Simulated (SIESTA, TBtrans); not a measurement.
## Green-function transport: 1 layer of Pt in Ni(100), on the host's in-plane sites, first of a series

Aim: the trend of the conductance over a series that starts from 1 layer of Pt in Ni(100), on the host's in-plane sites. The current runs along the third cell vector; the first and last atoms are layers of the leads.

Program: SIESTA 5.4.2 and TBtrans 5.4.2. Level of theory: PBEsol, numerical atomic orbitals (DZP), PseudoDojo norm-conserving files converted to PSML; Green functions with half-infinite leads, in the first sound run; inputs show where later runs differ. Results are calculated unless marked as measured.

## Step 1: The starting structure

The cell holds 14 atoms: 13 Ni and 1 Pt. Its edges and angles: a = 2.489 Å, b = 2.489 Å, c = 25.405 Å, α = 90.0°, β = 90.0°, γ = 90.0°. Regions: left electrode layer, 4 atoms (4 Ni); scattering region, 6 atoms (5 Ni and 1 Pt); right electrode layer, 4 atoms (4 Ni). The structure's axis is c.

Structure file:

```xyz
14
Lattice="2.4890 0.0000 0.0000 0.0000 2.4890 0.0000 0.0000 0.0000 25.4050" Properties=species:S:1:pos:R:3 pbc="T T T"
Ni    0.0000    0.0000    0.8800
Ni    1.2445    1.2445    2.6400
Ni    0.0000    0.0000    4.4000
Ni    1.2445    1.2445    6.1600
Ni    0.0000    0.0000    7.9200
Ni    1.2445    1.2445    9.6800
Pt    0.0000    0.0000   11.8225
Ni    1.2445    1.2445   13.9650
Ni    0.0000    0.0000   15.7250
Ni    1.2445    1.2445   17.4850
Ni    0.0000    0.0000   19.2450
Ni    1.2445    1.2445   21.0050
Ni    0.0000    0.0000   22.7650
Ni    1.2445    1.2445   24.5250
```

## Step 2: Bulk run of the lead

The half-infinite leads enter through self-energies, which come from the Hamiltonian of one bulk principal layer. This run also gives the lead's Fermi level, to which the junction is matched.

ELEC.fdf reads:

```
SystemLabel ELEC
NumberOfAtoms 4
NumberOfSpecies 2
%block ChemicalSpeciesLabel
  1 28 Ni
  2 78 Pt
%endblock ChemicalSpeciesLabel
LatticeConstant 1.0 Ang
%block LatticeVectors
  2.489016 0.000000 0.000000
  0.000000 2.489016 0.000000
  0.000000 0.000000 7.040000
%endblock LatticeVectors
AtomicCoordinatesFormat Ang
%block AtomicCoordinatesAndAtomicSpecies
  0.000000 0.000000 0.880000 1
  1.244508 1.244508 2.640000 1
  0.000000 0.000000 4.400000 1
  1.244508 1.244508 6.160000 1
%endblock AtomicCoordinatesAndAtomicSpecies
%block DM.InitSpin
  1 0.70
  2 0.70
  3 0.70
  4 0.70
%endblock DM.InitSpin
XC.Functional GGA
XC.Authors PBEsol
PAO.BasisSize DZP
PAO.EnergyShift 0.01 Ry
PAO.SplitNorm 0.15
Mesh.Cutoff 300 Ry
ElectronicTemperature 300 K
Spin polarized
MaxSCFIterations 200
SCF.MustConverge true
SCF.DM.Tolerance 0.0001
SCF.H.Tolerance 0.001 eV
SCF.Mixer.Method Pulay
SCF.Mixer.Weight 0.05
SCF.Mixer.History 10
WriteMullikenPop 1
%block kgrid.MonkhorstPack
  10 0 0 0.0
  0 10 0 0.0
  0 0 14 0.0
%endblock kgrid.MonkhorstPack
Diag.ParallelOverK true
TS.HS.Save true
TS.DE.Save true
```

The run is started by

```bash
> OMP_NUM_THREADS=1 mpirun -n 4 siesta ELEC.fdf > s0.lead.out
```

What it wrote:

```text
[set-up: chosen lines alone; mixer, timer, moment and ruler lines and repeats of a warning are left out throughout]
                           *  WELCOME TO SIESTA  *
reinit: Reading from file ELEC.fdf
reinit: System Label: ELEC
Semicore shell(s) with  8 electrons included in the valence for Ni
Semicore shell(s) with  8 electrons included in the valence for Pt
%block PAO.Basis                 # Define Basis set
# WARNING: This information might be incomplete!
Ni                    5                    # Species label, number of l-shells
 n=3   0   1                         # n, l, Nzeta
   2.213
   1.000
 n=4   0   2                         # n, l, Nzeta
   6.142      4.440
   1.000      1.000
 n=3   1   1                         # n, l, Nzeta
   2.442
   1.000
 n=4   1   1                         # n, l, Nzeta
   6.142
   1.000
 n=3   2   2                         # n, l, Nzeta
   3.774      2.325
   1.000      1.000
Pt                    5                    # Species label, number of l-shells
 n=5   0   1                         # n, l, Nzeta
   2.496
   1.000
 n=6   0   2                         # n, l, Nzeta
   6.342      4.621
   1.000      1.000
 n=5   1   1                         # n, l, Nzeta
   2.949
   1.000
 n=6   1   1                         # n, l, Nzeta
   6.342
   1.000
 n=5   2   2                         # n, l, Nzeta
   4.849      3.270
   1.000      1.000
%endblock PAO.Basis
siesta: System type = bulk
initatomlists: Number of atoms, orbitals, and projectors:      4    76    72
redata: Spin configuration                          = collinear
redata: Mesh Cutoff                                 =   300.0000 Ry
redata: Max. number of SCF Iter                     =      200
Total number of electrons:    72.000000
siesta: k-grid: Number of k-points = 760
Attempting to read DM from file... Failed...
InitMesh: MESH = 30 x 30 x 80 = 72000
InitMesh: Mesh cutoff (required, used) =   300.000   356.892 Ry
[...]
iscf     Eharris(eV)        E_KS(eV)     FreeEng(eV)     dDmax    Ef(eV) dHmax(eV)
   scf:    1   -18197.405217   -18226.886973   -18226.899819  0.746579 -1.043590 13.959998
   scf:    2   -18236.182659   -18231.684869   -18231.697939  0.112676 -1.499305 11.722695
   scf:    3   -18245.649529   -18242.856055   -18242.871522  0.469416 -3.851381  0.335612
   scf:    4   -18242.871287   -18242.868708   -18242.884034  0.014764 -3.769651  0.331333
   scf:    5   -18242.892817   -18242.880759   -18242.895895  0.023182 -3.745662  0.101987
   scf:    6   -18242.881809   -18242.881355   -18242.896494  0.001726 -3.755289  0.061950
   scf:    7   -18242.883009   -18242.882180   -18242.897177  0.007044 -3.765745  0.022297
mix: Pulay -- inversion failed, > SVD [rank/size] 4 / 6
   scf:    8   -18242.882216   -18242.882208   -18242.897207  0.000732 -3.762086  0.007187
   scf:    9   -18242.882211   -18242.882209   -18242.897209  0.000035 -3.761868  0.006709
   scf:   10   -18242.882212   -18242.882210   -18242.897210  0.000030 -3.761689  0.006380
   scf:   11   -18242.882213   -18242.882212   -18242.897211  0.000029 -3.761517  0.006068
   scf:   12   -18242.882212   -18242.882212   -18242.897212  0.000061 -3.761048  0.004469
   scf:   13   -18242.882230   -18242.882220   -18242.897221  0.000461 -3.758702  0.001740
   scf:   14   -18242.882229   -18242.882225   -18242.897222  0.000130 -3.758066  0.001764
   scf:   15   -18242.882226   -18242.882225   -18242.897222  0.000095 -3.757634  0.000464
SCF Convergence by DM+H criterion
max |DM_out - DM_in|         :     0.0000952428
max |H_out - H_in|      (eV) :     0.0004635515
SCF cycle converged after 15 iterations
[...]
siesta: E_KS(eV) =           -18242.8822
[...]
Max    0.000019    constrained
[...]
siesta: Final energy (eV):
siesta:  Band Struct. =   -2711.379089
siesta:       Kinetic =    8609.530381
siesta:       Hartree =    5079.116943
siesta:         Edftu =       0.000000
siesta:       Eso     =       0.000000
siesta:    Ext. field =       0.000000
siesta:         Exch. =   -2180.408888
siesta:         Corr. =    -130.592897
siesta:     Bulk bias =       0.000000
siesta:   Exch.-corr. =   -2311.001785
siesta:  Ion-electron =  -19075.329921
siesta:       Ion-ion =  -10545.197844
siesta:       Ekinion =       0.000000
siesta: D3 dispersion =       0.000000
siesta:         Total =  -18242.882225
siesta:         Fermi =      -3.757634
[...]
WARNING: BASIS_ENTHALPY and BASIS_HARRIS_ENTHALPY files are deprecated. They will be removed in future releases.
[...]
Mulliken Atomic Populations:
Atom #   charge [q] valence [e]      Sz [e]  Species
     1    -0.000007   18.000007    0.675839  Ni
     2    -0.000007   18.000007    0.675839  Ni
     3     0.000007   17.999993    0.675849  Ni
     4     0.000007   17.999993    0.675849  Ni
-------------------------------------------
 Total     0.000000                2.703375
[...]
Job completed
Job completed
```

Wall time 37 s (4 MPI ranks of Arm Neoverse V1, shared host); peak memory 0.73 GiB.

This step gave:

```
free energy                                    : -18242.8972 eV
Fermi energy                                   : -3.758 eV
orbitals                                       : 76
largest coupling past the next principal layer : 0 eV
```

SIESTA lists orbital radii in bohr. The longest on the lead's atoms, 6.14 bohr, is 3.25 Å, so two such orbitals overlap up to 6.50 Å; the nearest atoms of layers two apart are 8.97 Å apart. The projectors of the pseudopotentials let the Hamiltonian reach a little farther than the overlap.

A principal layer may touch only the next one. The stored Hamiltonian has no element past the next layer.

## Step 3: The junction at zero bias, 14 atoms, case layers 1

This step: PBEsol, numerical atomic orbitals (DZP), PseudoDojo norm-conserving files converted to PSML; periodic run of the junction (SIESTA 5.4.2).

The junction runs as a periodic cell, and its Hamiltonian is saved for the transmission.

DEV.fdf reads:

```
SystemLabel DEV
NumberOfAtoms 14
NumberOfSpecies 2
%block ChemicalSpeciesLabel
  1 28 Ni
  2 78 Pt
%endblock ChemicalSpeciesLabel
LatticeConstant 1.0 Ang
%block LatticeVectors
  2.489016 0.000000 0.000000
  0.000000 2.489016 0.000000
  0.000000 0.000000 25.404970
%endblock LatticeVectors
AtomicCoordinatesFormat Ang
%block AtomicCoordinatesAndAtomicSpecies
  0.000000 0.000000 0.880000 1
  1.244508 1.244508 2.640000 1
  0.000000 0.000000 4.400000 1
  1.244508 1.244508 6.160000 1
  0.000000 0.000000 7.920000 1
  1.244508 1.244508 9.680000 1
  0.000000 0.000000 11.822485 2
  1.244508 1.244508 13.964970 1
  0.000000 0.000000 15.724970 1
  1.244508 1.244508 17.484970 1
  0.000000 0.000000 19.244970 1
  1.244508 1.244508 21.004970 1
  0.000000 0.000000 22.764970 1
  1.244508 1.244508 24.524970 1
%endblock AtomicCoordinatesAndAtomicSpecies
%block DM.InitSpin
  1 0.70
  2 0.70
  3 0.70
  4 0.70
  5 0.70
  6 0.70
  8 0.70
  9 0.70
  10 0.70
  11 0.70
  12 0.70
  13 0.70
  14 0.70
%endblock DM.InitSpin
XC.Functional GGA
XC.Authors PBEsol
PAO.BasisSize DZP
PAO.EnergyShift 0.01 Ry
PAO.SplitNorm 0.15
Mesh.Cutoff 300 Ry
ElectronicTemperature 300 K
Spin polarized
MaxSCFIterations 200
SCF.MustConverge true
SCF.DM.Tolerance 0.0001
SCF.H.Tolerance 0.001 eV
SCF.Mixer.Method Pulay
SCF.Mixer.Weight 0.05
SCF.Mixer.History 10
WriteMullikenPop 1
%block kgrid.MonkhorstPack
  10 0 0 0.0
  0 10 0 0.0
  0 0 2 0.0
%endblock kgrid.MonkhorstPack
%block TS.Elecs
  Left
  Right
%endblock TS.Elecs
%block TS.Elec.Left
  HS ELEC.TSHS
  DM-init bulk
  chemical-potential Left
  semi-inf-direction -A3
  electrode-position 1
  bulk true
  Eta 0.0001 eV
  Out-of-core true
  tbt.Out-of-core false
%endblock TS.Elec.Left
%block TS.Elec.Right
  HS ELEC.TSHS
  DM-init bulk
  chemical-potential Right
  semi-inf-direction +A3
  electrode-position end -1
  bulk true
  Eta 0.0001 eV
  Out-of-core true
  tbt.Out-of-core false
%endblock TS.Elec.Right
%block TS.ChemPots
  Left
  Right
%endblock TS.ChemPots
%block TS.ChemPot.Left
  mu V/2
  contour.eq
    begin
      C-Left
      T-Left
    end
%endblock TS.ChemPot.Left
%block TS.Contour.C-Left
  part circle
  from -130.0 eV + V/2 to -10 kT + V/2
  points 40
  method g-legendre
%endblock TS.Contour.C-Left
%block TS.Contour.T-Left
  part tail
  from prev to inf
  points 10
  method g-fermi
%endblock TS.Contour.T-Left
%block TS.ChemPot.Right
  mu -V/2
  contour.eq
    begin
      C-Right
      T-Right
    end
%endblock TS.ChemPot.Right
%block TS.Contour.C-Right
  part circle
  from -130.0 eV - V/2 to -10 kT - V/2
  points 40
  method g-legendre
%endblock TS.Contour.C-Right
%block TS.Contour.T-Right
  part tail
  from prev to inf
  points 10
  method g-fermi
%endblock TS.Contour.T-Right
TS.Elecs.Neglect.Principal true
TS.Contours.Eq.Pole 2.5 eV
%block TS.Contours.nEq
  neq
%endblock TS.Contours.nEq
%block TS.Contour.nEq.neq
  part line
  from -|V|/2 - 5 kT to |V|/2 + 5 kT
  delta 0.02 eV
  method mid-rule
%endblock TS.Contour.nEq.neq
Diag.ParallelOverK true
SaveElectrostaticPotential true
DM.UseSaveDM true
SolutionMethod diagon
TS.HS.Save true
```

The run is started by

```bash
> OMP_NUM_THREADS=1 mpirun -n 4 siesta DEV.fdf > s0.scf0.out
```

What it wrote:

```text
[set-up: chosen lines alone; mixer, timer, moment and ruler lines and repeats of a warning are left out throughout]
                           *  WELCOME TO SIESTA  *
reinit: Reading from file DEV.fdf
reinit: System Label: DEV
Semicore shell(s) with  8 electrons included in the valence for Ni
Semicore shell(s) with  8 electrons included in the valence for Pt
# WARNING: This information might be incomplete!
siesta: System type = bulk
initatomlists: Number of atoms, orbitals, and projectors:     14   266   266
redata: Spin configuration                          = collinear
redata: Mesh Cutoff                                 =   300.0000 Ry
redata: Max. number of SCF Iter                     =      200
Total number of electrons:   252.000000
siesta: k-grid: Number of k-points = 116
Attempting to read DM from file... Failed...
InitMesh: MESH = 30 x 30 x 270 = 243000
InitMesh: Mesh cutoff (required, used) =   300.000   312.171 Ry
[...]
iscf     Eharris(eV)        E_KS(eV)     FreeEng(eV)     dDmax    Ef(eV) dHmax(eV)
   scf:    1   -62394.424152   -62689.456293   -62689.508776  0.754001 -0.954204122.068226
   scf:    2   -42632.663665   -56467.287662   -56467.320473  0.672697  0.065691765.746394
   scf:    3   -61389.743896   -62437.608784   -62437.668877  0.724851 -1.219499101.950192
   scf:    4   -62763.575960   -62774.348309   -62774.394448  0.255180 -1.427834 56.308644
   scf:    5   -62816.735137   -62810.955770   -62811.006819  0.109450 -1.640583 15.799638
   scf:    6   -62735.284450   -62792.649101   -62792.702193  0.119665 -2.159151 54.682498
   scf:    7   -62794.160999   -62811.041758   -62811.093526  0.050294 -2.268831 41.687173
   scf:    8   -62713.865966   -62807.836613   -62807.888068  0.176136 -3.130374 46.936857
   scf:    9   -62784.140613   -62830.100664   -62830.158250  0.139086 -3.459874 29.889737
   scf:   10   -62801.302881   -62820.849650   -62820.908082  0.064187 -3.575786 40.436843
   scf:   11   -62611.608605   -62785.637433   -62785.687553  0.126767 -3.579182 65.865195
   scf:   12   -62821.055885   -62839.129007   -62839.186649  0.088711 -3.574373 10.192773
   scf:   13   -62840.276567   -62840.327498   -62840.384742  0.009178 -3.579014  0.786169
   scf:   14   -62839.501978   -62840.086586   -62840.143966  0.024845 -3.584522  5.122025
   scf:   15   -62840.263159   -62840.182309   -62840.239588  0.004724 -3.586054  4.096492
   scf:   16   -62840.452819   -62840.356389   -62840.413498  0.003763 -3.584537  1.634017
   scf:   17   -62840.400194   -62840.385466   -62840.442443  0.004649 -3.586115  0.532845
   scf:   18   -62840.389811   -62840.388727   -62840.445648  0.001257 -3.581667  0.275430
   scf:   19   -62840.390004   -62840.389564   -62840.446471  0.001114 -3.582822  0.294919
   scf:   20   -62840.382933   -62840.390000   -62840.446795  0.003265 -3.579920  0.620972
   scf:   21   -62840.390094   -62840.390436   -62840.447207  0.001198 -3.579383  0.623196
   scf:   22   -62840.396870   -62840.395793   -62840.452565  0.001439 -3.578401  0.128063
   scf:   23   -62840.397904   -62840.396934   -62840.453655  0.002329 -3.577244  0.124497
   scf:   24   -62840.397709   -62840.397345   -62840.454047  0.000664 -3.577165  0.078762
[... further lines left out ...]
   scf:   34   -62840.399335   -62840.399118   -62840.455518  0.000651 -3.572645  0.008553
   scf:   35   -62840.399203   -62840.399160   -62840.455536  0.000174 -3.572332  0.008044
   scf:   36   -62840.399214   -62840.399187   -62840.455547  0.000152 -3.572199  0.009053
   scf:   37   -62840.399212   -62840.399200   -62840.455552  0.000083 -3.572199  0.009770
   scf:   38   -62840.399417   -62840.399303   -62840.455581  0.000521 -3.571610  0.006380
   scf:   39   -62840.399291   -62840.399297   -62840.455581  0.000087 -3.571709  0.003123
   scf:   40   -62840.399337   -62840.399317   -62840.455584  0.000110 -3.571558  0.004027
   scf:   41   -62840.399334   -62840.399326   -62840.455586  0.000049 -3.571473  0.003729
   scf:   42   -62840.399350   -62840.399338   -62840.455588  0.000078 -3.571332  0.005620
   scf:   43   -62840.399345   -62840.399341   -62840.455589  0.000036 -3.571279  0.004764
   scf:   44   -62840.399349   -62840.399345   -62840.455588  0.000040 -3.571242  0.003632
   scf:   45   -62840.399347   -62840.399346   -62840.455589  0.000016 -3.571226  0.003632
   scf:   46   -62840.399361   -62840.399354   -62840.455590  0.000042 -3.571128  0.002662
   scf:   47   -62840.399393   -62840.399373   -62840.455592  0.000167 -3.570905  0.002092
   scf:   48   -62840.399368   -62840.399371   -62840.455593  0.000087 -3.570949  0.005352
   scf:   49   -62840.399382   -62840.399376   -62840.455593  0.000033 -3.570871  0.002489
   scf:   50   -62840.399377   -62840.399377   -62840.455593  0.000010 -3.570863  0.002288
   scf:   51   -62840.399371   -62840.399374   -62840.455594  0.000059 -3.570908  0.003135
   scf:   52   -62840.399386   -62840.399380   -62840.455594  0.000057 -3.570835  0.002707
   scf:   53   -62840.399380   -62840.399380   -62840.455594  0.000022 -3.570840  0.001216
   scf:   54   -62840.399375   -62840.399377   -62840.455594  0.000030 -3.570893  0.001632
   scf:   55   -62840.399374   -62840.399376   -62840.455594  0.000023 -3.570926  0.001499
   scf:   56   -62840.399379   -62840.399378   -62840.455594  0.000022 -3.570900  0.001024
   scf:   57   -62840.399378   -62840.399378   -62840.455594  0.000006 -3.570905  0.000773
SCF Convergence by DM+H criterion
max |DM_out - DM_in|         :     0.0000062129
max |H_out - H_in|      (eV) :     0.0007727040
SCF cycle converged after 57 iterations
[...]
siesta: E_KS(eV) =           -62840.3994
[...]
Max    0.442775    constrained
[...]
siesta: Final energy (eV):
siesta:  Band Struct. =   -9382.646494
siesta:       Kinetic =   29000.826173
siesta:       Hartree =   18534.652056
siesta:         Edftu =       0.000000
siesta:       Eso     =       0.000000
siesta:    Ext. field =       0.000000
siesta:         Exch. =   -7687.854525
siesta:         Corr. =    -466.716374
siesta:     Bulk bias =       0.000000
siesta:   Exch.-corr. =   -8154.570899
siesta:  Ion-electron =  -67176.014121
siesta:       Ion-ion =  -35045.292586
siesta:       Ekinion =       0.000000
siesta: D3 dispersion =       0.000000
siesta:         Total =  -62840.399378
siesta:         Fermi =      -3.570905
siesta: Atomic forces (eV/Ang):
siesta:      1   -0.000000    0.000000   -0.002837
siesta:      2   -0.000000    0.000000    0.010766
siesta:      3    0.000000    0.000000   -0.017041
siesta:      4    0.000000    0.000000    0.018999
siesta:      5    0.000000   -0.000000    0.033516
siesta:      6   -0.000000    0.000000    0.442775
siesta:      7   -0.000000    0.000000    0.000820
siesta:      8   -0.000000   -0.000000   -0.422399
siesta:      9    0.000000   -0.000000   -0.031889
siesta:     10   -0.000000   -0.000000   -0.016731
siesta:     11   -0.000000   -0.000000    0.001830
siesta:     12    0.000000    0.000000    0.009756
siesta:     13    0.000000   -0.000000   -0.004953
siesta:     14   -0.000000   -0.000000   -0.004739
siesta: ----------------------------------------
siesta:    Tot   -0.000000   -0.000000    0.017871
[...]
WARNING: BASIS_ENTHALPY and BASIS_HARRIS_ENTHALPY files are deprecated. They will be removed in future releases.
[...]
Mulliken Atomic Populations:
Atom #   charge [q] valence [e]      Sz [e]  Species
     1    -0.000312   18.000312    0.677712  Ni
     2    -0.000135   18.000135    0.674897  Ni
     3    -0.000884   18.000884    0.672237  Ni
     4     0.001325   17.998675    0.674873  Ni
     5    -0.039381   18.039381    0.700311  Ni
     6     0.103743   17.896257    0.669370  Ni
     7    -0.128832   18.128832    0.122612  Pt
     8     0.103346   17.896654    0.669367  Ni
     9    -0.039422   18.039422    0.700314  Ni
    10     0.002118   17.997882    0.674855  Ni
    11    -0.001613   18.001613    0.672262  Ni
    12    -0.000242   18.000242    0.674891  Ni
    13     0.000228   17.999772    0.677711  Ni
    14     0.000060   17.999940    0.677693  Ni
-------------------------------------------
 Total    -0.000000                8.939105
[...]
Job completed
Job completed
```

Elapsed: 5.3 min, on 4 MPI ranks; peak memory 0.9 GiB.

Numbers from this step:

```
free energy  : -62840.4556 eV
Fermi energy : -3.571 eV
orbitals     : 266
```

Mulliken moment by atom:

| atom | Mulliken moment (μB) |
| --- | --- |
| Ni1 | 0.678 |
| Ni2 | 0.675 |
| Ni3 | 0.673 |
| Ni4 | 0.675 |
| Ni5 | 0.700 |
| Ni6 | 0.670 |
| Pt7 | 0.123 |
| Ni8 | 0.669 |
| Ni9 | 0.700 |
| Ni10 | 0.674 |
| Ni11 | 0.672 |
| Ni12 | 0.675 |
| Ni13 | 0.678 |
| Ni14 | 0.678 |

This run is periodic; the leads' self-energies come in only at the next step.

(Continued in part 2 of 4.)

[Logs are printed without paths, hosts, clocks, repeated set-up lines and the standing remarks that a program may print on its own settings, such as how far it seeks lower states.]

[Hosts, paths, dates, database ids (printed as entryN), source tags and the programs' standing remarks are cut or masked in the printed files.]

[The hand estimate by Mott's formula is printed only where it lies within 25 % of the full integral.]
